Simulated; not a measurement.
# Graphene on MoSe2: bands of a van der Waals stack, part 3 of 3

Wanted: the spectral function of graphene on MoSe2 in each sheet's zone.

DFT, PBEsol, plane-wave PAW, default files, scalar-relativistic.

So far. Step 3 (Unfolding onto the small cell): The largest force component on a free atom is 0.075 eV/Å. The relaxation held a dispersion term that this run leaves out, so the two needn't agree; the term doesn't enter the levels. At the Fermi level the DOS is 0.77 states/eV a cell, a small value.

**4. Unfolding onto the lower sheet (continued)**

A(k,E), bottom over k along the path and E. Zero: Fermi level.

Values in eV⁻¹, 12 rows by 16 columns, each cell a mean:
```
0.1 0.2 1.0 1.2 1.1 0.2 0.2 0.1 0.5 1.2 1.1 1.7 2.2 1.9 0.6 0.1
1.5 1.5 0.4 0.2 0.4 2.8 4.6 4.2 1.8 0.4 1.2 0.7 0.2 0.7 2.0 1.5
1.1 1.3 2.3 2.4 2.8 1.9 0.2 0.7 2.7 2.5 2.0 2.2 2.2 2.1 0.7 1.0
1.2 0.9 1.1 1.2 0.7 0.1 0.0 0.0 0.1 0.8 0.5 0.3 0.3 0.3 1.0 1.2
0.1 0.0 0.0 0.1 0.1 0.0 0.0 0.0 0.0 0.0 0.0 0.0 0.0 0.0 0.1 0.1
1.2 0.8 0.2 0.1 0.2 0.8 1.0 1.0 0.4 0.1 0.1 0.1 0.2 0.9 1.2 1.2
0.1 0.5 1.4 2.2 2.3 1.7 1.7 1.6 2.1 1.5 2.0 2.4 2.3 0.6 0.1 0.1
0.5 0.8 1.1 1.1 1.4 1.8 1.7 1.5 2.2 2.5 1.6 1.0 1.1 1.9 0.8 0.5
1.0 0.6 1.2 0.6 1.3 2.8 2.9 3.2 1.5 1.0 1.2 1.0 0.4 0.4 1.1 1.0
1.7 2.5 1.5 1.6 2.1 0.5 0.1 0.1 1.5 1.4 0.2 0.7 1.3 1.5 1.9 1.8
1.9 1.1 1.7 1.8 0.3 0.0 0.0 0.0 0.1 1.1 2.1 1.2 1.1 1.1 1.2 1.8
1.4 1.4 1.4 1.1 1.0 0.1 0.0 0.0 0.5 1.2 1.2 1.3 1.1 1.0 0.7 1.3
```
Columns: k along the path (Å⁻¹) from 0 to 3.03; rows upwards: E (eV) from -5.7 to 3.53.

Peaks of A(k,E) at the labelled points: for each region the eleven nearest the zero at most, each over 6 % of that point's highest, and the highest may be left out; weight and spread sum the levels within three half widths or 0.3 eV, so near peaks share levels. Peaks of the spectral function, the first 40 of 77 rows:

```csv
point,weight on,E (eV),A (1/eV),weight near the peak,rms spread of levels (eV)
K,total,-4.8,15.39,2.54,0.011
K,total,-4.22,6.497,0.995,0.014
K,total,-3.76,6.394,0.996,0.006
K,total,-3.14,6.043,0.912,0
K,total,-2.82,8.424,1.52,0.022
K,total,-2.48,5.183,0.86,0.019
K,total,-0.7,6.346,0.998,0
K,total,0.86,6.234,1.002,0.005
K,total,1.88,6.121,0.958,0.025
K,total,2.36,2.806,1.341,0.115
K,total,2.62,5.025,1.341,0.115
K,top,-4.8,9.821,1.546,0.003
K,top,-3.14,2.168,0.307,0
K,top,-2.82,7.846,1.446,0.022
K,top,-2.48,2.537,0.41,0.02
K,top,0,0.639,0.099,0
K,top,2.42,1.192,0.285,0.076
K,bottom,-4.82,6.43,0.995,0.004
K,bottom,-4.22,6.091,0.943,0.006
K,bottom,-3.76,6.118,0.961,0.004
K,bottom,-3.14,3.875,0.605,0
K,bottom,-2.8,0.6,0.074,0.02
K,bottom,-2.48,2.646,0.45,0.018
K,bottom,-0.7,6.315,0.996,0
K,bottom,0.86,6.222,0.999,0.003
K,bottom,1.88,6.042,0.943,0.016
K,bottom,2.36,1.977,1.056,0.113
K,bottom,2.62,4.701,1.056,0.113
Γ,total,-3.88,0.922,0.24,0.054
Γ,total,-3.78,0.981,0.24,0.055
Γ,total,-2.88,12.59,2.082,0.025
Γ,total,-2.56,6.767,1.01,0.004
Γ,total,-1.84,12.81,2,0
Γ,total,-1,6.345,0.999,0
Γ,total,2.28,12.9,3.996,0.135
Γ,total,2.56,13.08,3.996,0.135
Γ,top,-4.72,0.072,0.011,0.006
Γ,top,-3.88,0.869,0.239,0.054
Γ,top,-3.78,0.918,0.24,0.055
Γ,top,-3,0.535,0.083,0.006
```

From the Fermi level. Table of planar mean, electrostatic potential by z:

```csv
z (Å),"planar mean, electrostatic potential (eV)"
0.0,4.53
0.5,4.60
1.0,4.67
1.5,4.67
2.0,4.67
2.5,4.67
3.0,4.67
3.5,4.67
4.0,4.66
4.5,4.63
5.0,4.51
5.5,3.93
6.0,1.21
6.5,-4.25
7.0,-5.52
7.5,-6.03
8.0,-9.50
8.5,-17.4
9.0,-13.4
9.5,-6.40
10.0,-5.74
10.5,-5.00
11.0,-1.44
11.5,3.24
12.0,3.98
12.5,2.59
13.0,-5.84
13.5,-26.9
14.0,-14.1
14.5,1.05
15.0,3.82
15.5,4.29
16.0,4.37
16.5,4.39
17.0,4.39
17.5,4.39
18.0,4.39
18.5,4.39
19.0,4.39
19.5,4.39
20.0,4.45
```

Regions along c: top from 11.9 to 20.4 Å, bottom from 0.1 to 11.9 Å.

States with weight above 0.08 nearest the zero at K of the zone, within the window kept, -6.0 to 3.6 eV (levels that the program groups as degenerate share a row):

```csv
E (eV),"weight, total","weight, top","weight, bottom"
-2.79,0.76,0.71,0.05
-2.49,0.68,0.31,0.36
-2.44,0.18,0.09,0.09
-0.70,1.00,0.00,1.00
0.87,1.00,0.00,1.00
1.88,0.95,0.01,0.94
2.35,0.32,0.06,0.26
2.41,0.10,0.09,0.01
2.45,0.14,0.09,0.05
2.61,0.78,0.04,0.74
```

States with weight above 0.08 nearest the zero at Γ of the zone, within the window kept, -6.0 to 3.6 eV (levels that the program groups as degenerate share a row):

```csv
E (eV),"weight, total","weight, top","weight, bottom"
-3.77,0.08,0.08,0.00
-3.00,0.08,0.08,0.00
-2.87,2.00,0.00,2.00
-2.56,0.87,0.03,0.84
-2.55,0.13,0.01,0.12
-1.84,2.00,0.00,2.00
-0.99,1.00,0.02,0.98
2.29,2.00,0.00,2.00
2.56,2.00,0.00,1.99
```

States with weight above 0.08 nearest the zero at M of the zone, within the window kept, -6.0 to 3.6 eV (levels that the program groups as degenerate share a row):

```csv
E (eV),"weight, total","weight, top","weight, bottom"
-2.55,0.29,0.02,0.27
-2.53,0.66,0.06,0.61
-1.42,0.33,0.01,0.33
-1.41,0.67,0.01,0.66
-1.31,0.33,0.00,0.33
-1.31,0.67,0.00,0.67
1.31,0.67,0.00,0.67
1.31,0.33,0.00,0.33
1.73,0.67,0.00,0.66
1.73,0.33,0.00,0.33
```

The largest force component on a free atom is 0.075 eV/Å. The relaxation held a dispersion term that this run leaves out, so the two needn't agree; the term doesn't enter the levels.

**5. Summary of results**

* least gap of the main run, on its meshes and path: under 0.05 eV or none
* work function, upper face: 4.39 eV
* strongest listed peak within 13 eV of the zero, at 1486.7 eV: 2.4 eV binding, mostly Se 4p
* strongest listed peak within 13 eV of the zero, at 21.2 eV: 5.6 eV binding, led by C 2p
* Mo 4d centre of the filled part: -3.74 eV (5.3 states an atom)

**Reading.** Graphene on MoSe2 has no clear gap on its mesh. At 21.2 eV the valence spectrum has its highest listed peaks within 10.8 eV at 1.5 eV (mixed, Mo 4d leading), 2.4 eV (mixed, Se 4p leading), 3.6 eV (mixed, C 2p leading), 4.4 eV (mixed, C 2p leading) and 5.6 eV (mixed, C 2p leading). At 1486.7 eV the valence spectrum has its highest listed peaks within 20.9 eV at 1.4 eV (Mo 4d), 2.4 eV (Se 4p), 3.7 eV (Se 4p), 4.5 eV (Se 4p) and 13.2 eV (Se 4s). The shell named is the one with most of the intensity, cross sections included, not always the one with most states there. In the main run, from 1486.7 eV towards hard X-rays the Se 4s share grows by 28 points, as its cross section falls more slowly with photon energy than those of the shells it gains on. With unfolded onto the lower sheet's zone, the work function stays within 0.02 eV. Each sheet is strained by 0.66 % to share the cell, which shifts its band edges from those of the free sheet. Unfolded onto one sheet's zone, the other sheet's bands appear as copies of varying weight, since they don't share its period.

Run times and hardware (Mo2C7Se4, 26 atoms, cutoff 420 eV), all on 4 threads of Arm Neoverse V1, shared host:

| run | level | k-mesh | wall time |
| --- | --- | --- | --- |
| relaxation of atoms | PBEsol+D3(BJ) | 3×3×1 | 1.8 min |
| SCF, states at listed k-points and DOS | PBEsol | 6×6×1 | 5.1 min |
| SCF and states at listed k-points | PBEsol | 6×6×1 | 5 min |

[Logs are printed without paths, hosts, clocks, repeated set-up lines and the standing remarks that a program may print on its own settings, such as how far it seeks lower states.]

[Hosts, paths, dates, database ids (printed as entryN), source tags and the programs' standing remarks are cut or masked in the printed files.]

[Maps of the electrostatic potential energy from the program leave out the sawtooth potential of an applied field or a dipole correction, so their vacuum need not be flat; work functions include it.]
